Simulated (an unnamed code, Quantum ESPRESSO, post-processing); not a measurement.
# Hf2CO2 MXene, 1 layer: capacitance across a vacuum gap, part 4 of 6

How does the Fermi level of Hf2CO2 MXene, 1 layer move as charge is added against a counter-electrode?

Quantum ESPRESSO 7.5; plane-wave DFT, PBE, GBRV ultrasoft pseudopotentials; geometry by the unnamed code with PAW datasets.

So far. Step 6 (SCF with pw.x: charge 0.0141 e): The electrode's potential over the Fermi level goes from 4.916 to 6.725 eV, the far face's from 4.917 to 5.428 eV. The neutral sheet has a gap, in which the smearing places the Fermi level. Step 7 (Self-consistent run: charge 0.0281 e): The electrode's potential over the Fermi level goes from 6.725 to 8.086 eV, the far face's from 5.428 to 5.494 eV.

### Step 8. Self-consistent run: charge 0.0562 e

Input file q5.in:

```
&control
  prefix = 'q5'
  outdir = './out'
  pseudo_dir = './pseudo'
  calculation = 'scf'
  tprnfor = .true.
/
&system
  ibrav = 0
  nat = 5
  ntyp = 3
  ecutwfc = 40
  ecutrho = 200
  occupations = 'smearing'
  smearing = 'fd'
  degauss = 0.004
  assume_isolated = 'esm'
  esm_bc = 'bc3'
  tot_charge = 0.0562
/
&electrons
  conv_thr = 1e-08
  mixing_beta = 0.4
  electron_maxstep = 120
  mixing_mode = 'local-TF'
  startingpot = 'file'
/
ATOMIC_SPECIES
  O   15.9990  o_pbe_v1.2.uspp.F.UPF
  Hf  178.4900  hf_pbe_v1.uspp.F.UPF
  C   12.0110  c_pbe_v1.2.uspp.F.UPF
CELL_PARAMETERS angstrom
  3.27457451078961 -0.00000000000000 -0.00000000000000
  -1.63728725539481 2.83586471292881 -0.00000000000000
  -0.00000000000000 -0.00000000000000 20.95294679560000
ATOMIC_POSITIONS crystal
  O   0.333333333333 0.666666666667 0.032787300979
  Hf  0.666666666667 0.333333333333 0.077364144307
  C   -0.000000000000 -0.000000000000 0.143177796725
  Hf  0.333333333333 0.666666666667 0.208991888472
  O   0.666666666667 0.333333333333 0.253568602013
K_POINTS automatic
  24 24 1 0 0 0
```

The run is started by

```console
> cp -r out/q4.save out/q5.save
> OMP_NUM_THREADS=1 mpirun -n 4 pw.x -nk 4 -in q5.in > q5.out
```

The log of the run:

```text
[banner, memory and clock lines left out]
Program PWSCF v.7.5 starts
[...]
Message from routine setup:
[...]
number of electrons       =        39.94
     number of Kohn-Sham states=           24
     kinetic-energy cutoff     =      40.0000  Ry
     charge density cutoff     =     200.0000  Ry
[...]
number of k points=    61  Fermi-Dirac smearing, width (Ry)=  0.0040
[...]
Dense  grid:    62567 G-vectors     FFT dimensions: (  27,  27, 180)
[...]
The initial density is read from file :
[...]
negative rho (up, down):  2.245E-01 0.000E+00
     Starting wfcs are   38 randomized atomic wfcs
[...]
negative rho (up, down):  2.247E-01 0.000E+00
[...]
estimated scf accuracy    <       0.03762311 Ry
[...]
negative rho (up, down):  2.257E-01 0.000E+00
[...]
estimated scf accuracy    <       0.02714015 Ry
[...]
negative rho (up, down):  2.255E-01 0.000E+00
[...]
estimated scf accuracy    <       0.00494380 Ry
[...]
negative rho (up, down):  2.252E-01 0.000E+00
[...]
estimated scf accuracy    <       0.00403627 Ry
[...]
negative rho (up, down):  2.247E-01 0.000E+00
[...]
estimated scf accuracy    <       0.00066981 Ry
[...]
negative rho (up, down):  2.246E-01 0.000E+00
[...]
estimated scf accuracy    <       0.00349378 Ry
[...]
negative rho (up, down):  2.246E-01 0.000E+00
[...]
estimated scf accuracy    <       0.00179588 Ry
[...]
negative rho (up, down):  2.245E-01 0.000E+00
[...]
estimated scf accuracy    <       0.00072756 Ry
[...]
negative rho (up, down):  2.245E-01 0.000E+00
[...]
estimated scf accuracy    <       0.00007481 Ry
[...]
negative rho (up, down):  2.245E-01 0.000E+00
[...]
estimated scf accuracy    <       0.00003572 Ry
[...]
negative rho (up, down):  2.245E-01 0.000E+00
[...]
estimated scf accuracy    <       0.00003310 Ry
[...]
negative rho (up, down):  2.245E-01 0.000E+00
[...]
estimated scf accuracy    <       0.00007352 Ry
[...]
negative rho (up, down):  2.245E-01 0.000E+00
[...]
estimated scf accuracy    <       0.00070610 Ry
[...]
negative rho (up, down):  2.245E-01 0.000E+00
[...]
estimated scf accuracy    <       0.00012889 Ry
[...]
negative rho (up, down):  2.246E-01 0.000E+00
[...]
estimated scf accuracy    <       0.00001176 Ry
[...]
negative rho (up, down):  2.246E-01 0.000E+00
[...]
estimated scf accuracy    <       0.00001901 Ry
[...]
negative rho (up, down):  2.246E-01 0.000E+00
[...]
estimated scf accuracy    <       0.00001076 Ry
[...]
negative rho (up, down):  2.246E-01 0.000E+00
[...]
estimated scf accuracy    <       0.00000053 Ry
[...]
negative rho (up, down):  2.246E-01 0.000E+00
[...]
estimated scf accuracy    <       0.00000538 Ry
[...]
negative rho (up, down):  2.246E-01 0.000E+00
[...]
estimated scf accuracy    <       0.00000572 Ry
[...]
negative rho (up, down):  2.246E-01 0.000E+00
[...]
estimated scf accuracy    <       0.00000439 Ry
[...]
negative rho (up, down):  2.247E-01 0.000E+00
[...]
estimated scf accuracy    <       0.00000387 Ry
[...]
negative rho (up, down):  2.247E-01 0.000E+00
[...]
estimated scf accuracy    <       0.00000468 Ry
[...]
negative rho (up, down):  2.247E-01 0.000E+00
[...]
estimated scf accuracy    <       0.00000459 Ry
[...]
negative rho (up, down):  2.247E-01 0.000E+00
[...]
estimated scf accuracy    <       0.00000565 Ry
[...]
negative rho (up, down):  2.247E-01 0.000E+00
[...]
estimated scf accuracy    <       0.00000575 Ry
[...]
negative rho (up, down):  2.246E-01 0.000E+00
[...]
estimated scf accuracy    <       0.00000582 Ry
[...]
negative rho (up, down):  2.246E-01 0.000E+00
[...]
estimated scf accuracy    <       0.00000112 Ry
[...]
negative rho (up, down):  2.246E-01 0.000E+00
[...]
estimated scf accuracy    <       0.00000020 Ry
[...]
negative rho (up, down):  2.247E-01 0.000E+00
[...]
estimated scf accuracy    <       0.00000015 Ry
[...]
negative rho (up, down):  2.247E-01 0.000E+00
[...]
estimated scf accuracy    <       0.00000007 Ry
[...]
negative rho (up, down):  2.247E-01 0.000E+00
[...]
estimated scf accuracy    <       0.00000004 Ry
[...]
negative rho (up, down):  2.247E-01 0.000E+00
[...]
the Fermi energy is   -10.7871 ev
!    total energy              =    -394.54222391 Ry
     estimated scf accuracy    <          5.4E-09 Ry
     smearing contrib. (-TS)   =      -0.00021624 Ry
     internal energy E=F+TS    =    -394.54200767 Ry
[...]
one-electron contribution =  -14895.06330268 Ry
     hartree contribution      =    7434.13703579 Ry
     xc contribution           =    -169.82690072 Ry
     ewald contribution        =    7236.21115995 Ry
     convergence has been achieved in  33 iterations
     negative rho (up, down):  2.247E-01 0.000E+00
[...]
Total force =     0.038608     Total SCF correction =     0.000336
[...]
```

This step gave:

```
Fermi energy                                                   : -10.79 eV
vacuum line at the lower end of the cell, over the Fermi level : 5.585 eV
slope of the potential above                                   : 1.097 eV/Å
vacuum line at the upper end of the cell, over the Fermi level : 10.79 eV
```

The electrode's potential over the Fermi level goes from 8.086 to 10.788 eV, the far face's from 5.494 to 5.585 eV.

Gauss's law asks for a slope of 180.95 q/A = 1.095 eV/Å in the gap; the run gives 1.097.

Each curve counts from the Fermi level of its own run.

The potential energy (potential at -0.0281 e) oscillates, so the rows of the table below give means over windows of 1 Å about each position, cut where the curve ends. Its maxima inside the range that stand out by 2 % of the span (Å: eV): 2.4: -5.97, 3.5: -5.96, 6.8: 3.70. Its minima: 0.8: -11.8, 3.0: -8.30, 5.1: -11.9.

The runs together. Table of potential energy by z; means over each step:

```
z (Å)  potential at -0.0281 e (eV)  potential at -0.0141 e (eV)  potential at 0 e (eV)  potential at 0.0141 e (eV)  potential at 0.0281 e (eV)  potential at 0.0562 e (eV)
  -10                         4.43                         4.45                   4.92                        5.43                        5.49                        5.59
   -9                         4.43                         4.45                   4.92                        5.43                        5.49                        5.59
   -8                         4.43                         4.45                   4.92                        5.43                        5.49                        5.59
   -7                         4.43                         4.45                   4.92                        5.43                        5.49                        5.59
   -6                         4.43                         4.45                   4.92                        5.43                        5.49                        5.59
   -5                         4.43                         4.45                   4.92                        5.43                        5.49                        5.59
   -4                         4.43                         4.45                   4.92                        5.43                        5.49                        5.59
   -3                         4.43                         4.45                   4.92                        5.43                        5.49                        5.58
   -2                         4.43                         4.45                   4.91                        5.42                        5.49                        5.58
   -1                         4.31                         4.33                   4.80                        5.31                        5.37                        5.46
    0                        0.743                        0.764                   1.23                        1.74                        1.80                        1.89
    1                        -9.95                        -9.93                  -9.46                       -8.95                       -8.88                       -8.79
    2                        -7.29                        -7.26                  -6.79                       -6.28                       -6.22                       -6.13
    3                        -7.13                        -7.10                  -6.63                       -6.12                       -6.06                       -5.99
    4                        -7.33                        -7.28                  -6.80                       -6.27                       -6.19                       -6.06
    5                        -10.0                        -9.96                  -9.44                       -8.88                       -8.76                       -8.57
    6                        0.462                        0.616                   1.22                        1.87                        2.08                        2.46
    7                         3.63                         3.99                   4.80                        5.66                        6.08                        6.89
    8                         3.22                         3.84                   4.91                        6.04                        6.72                        8.07
    9                         2.68                         3.57                   4.92                        6.32                        7.28                        9.17
   10                         2.17                         3.31                   4.92                        6.57                        7.78                        10.2
```

### Step 9. Potential against charge, and the capacitance

Electrode's potential less the Fermi level against charge of the slab:

```csv
charge of the slab (1e13 e/cm²),electrode's potential less the Fermi level (eV)
-3.03,1.87
-1.52,3.16
0.00,4.92
1.52,6.72
3.03,8.09
6.05,10.8
```

Slopes between neighbouring charges; a slope that includes zero charge spans the gap. The differential capacitance by charge of the slab:

```csv
charge of the slab (1e13 e/cm²),differential capacitance (μF/cm²)
-2.27,1.87
-0.76,1.39
0.76,1.35
2.27,1.78
4.54,1.79
```

[end of part 4 of 6]

[Logs are printed without paths, hosts, clocks, repeated set-up lines and the standing remarks that a program may print on its own settings, such as how far it seeks lower states.]

[Hosts, paths, dates, database ids (printed as entryN), source tags and the programs' standing remarks are cut or masked in the printed files.]

[Maps of the electrostatic potential energy from the unnamed code leave out the sawtooth potential of an applied field or a dipole correction, so their vacuum need not be flat; planar profiles and work functions include it.]
